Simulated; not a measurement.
## SiPb (model cell, started as zinc blende): heat capacity C_V against temperature, fitted and tested on a withheld row

System: SiPb (model cell, started as zinc blende), 1 Pb and 1 Si in the cell, space group F-43m. Cell as run: a = 4.375, b = 4.375, c = 4.375 Å, angles 60.0, 60.0, 60.0°, 2 atoms. From the study “SiPb (model cell, started as zinc blende): from the cell to its phonons”.

Method: DFT PBEsol, scalar-relativistic, plane waves, PAW. Settings shared by all rows: cutoff 420 eV, 12×12×12 k-mesh, 4×4×4 q-mesh, Methfessel-Paxton occupations, smearing width 0.2 eV. The program's warnings: eigensolver not converged and phonon interpolation lacks quadrupole term. Spin-orbit coupling is left out, which can matter for the heavy elements here. A phonon run warned that its eigensolver left some bands unconverged in a pass. The starting cell was built on a prototype and not taken from a measurement, so the phase need not exist. These are harmonic frequencies at zero temperature: anharmonic shifts, linewidths and thermal expansion are left out.

Harmonic thermodynamic functions per atom, from the density of states. Interpolated from a 4×4×4 q mesh.

Computed values, one withheld:

```tsv
temperature (K)	heat capacity C_V (J/mol-atom/K)
0	0.00
50	9.78
100	15.06
200	21.03
300	23.01
400	23.81
500	24.21
600	?
700	24.56
800	24.65
900	24.71
1000	24.75
```

Q: What heat capacity C_V should the row at temperature = 600 K hold? Fit a suitable law to the other rows.

**Law.** At high temperature the harmonic heat capacity approaches 3R as C_V = 3R (1 − Θ²/20T² + b/T⁴), a parabola in 1/T², with Θ the second-moment Debye temperature. Only rows above 0.85 × 3R are used. In symbols, C_V = c0 + c1 w + c2 w², w = 10⁴/T², with heat capacity C_V in J/mol-atom/K.

**Fit.** Least squares on 7 rows gives c0 = 24.9402, c1 = -18.8804 and c2 = 13.5367.

```tsv
temperature (K)	w	computed	fit	computed − fit
300	0.11111	23.01	23.009	0.001
400	0.0625	23.81	23.813	-0.003
500	0.04	24.21	24.207	0.003
700	0.020408	24.56	24.561	-0.001
800	0.015625	24.65	24.648	0.002
900	0.012346	24.71	24.709	0.001
1000	0.01	24.75	24.753	-0.003
```

The intercept, 24.94, stands against 3R = 24.94 J/(mol K). From the linear term, Θ = √(−20 × 10⁴ c1 / c0) = 389 K.

**Prediction.** At temperature = 600 K, w = 0.027778, so the law predicts 24.426 J/mol-atom/K. The computed value is 24.43 J/mol-atom/K, within one unit of its last digit of the prediction. The row lies between fitted rows, so this is an interpolation. The miss is of the size of the rounding of the printed values.

Cost of the run (DFPT phonons, PBEsol, SiPb, 2 atoms, k-mesh 12×12×12, cutoff 420 eV, q-mesh 4×4×4): 50 s of wall time on 8 threads of AMD EPYC 9R45 (Zen 5), shared host.

[Logs are printed without paths, hosts, clocks, repeated set-up lines and the standing remarks that a program may print on its own settings, such as how far it seeks lower states.]

[Hosts, paths, dates, database ids (printed as entryN), source tags and the programs' standing remarks are cut or masked in the printed files.]
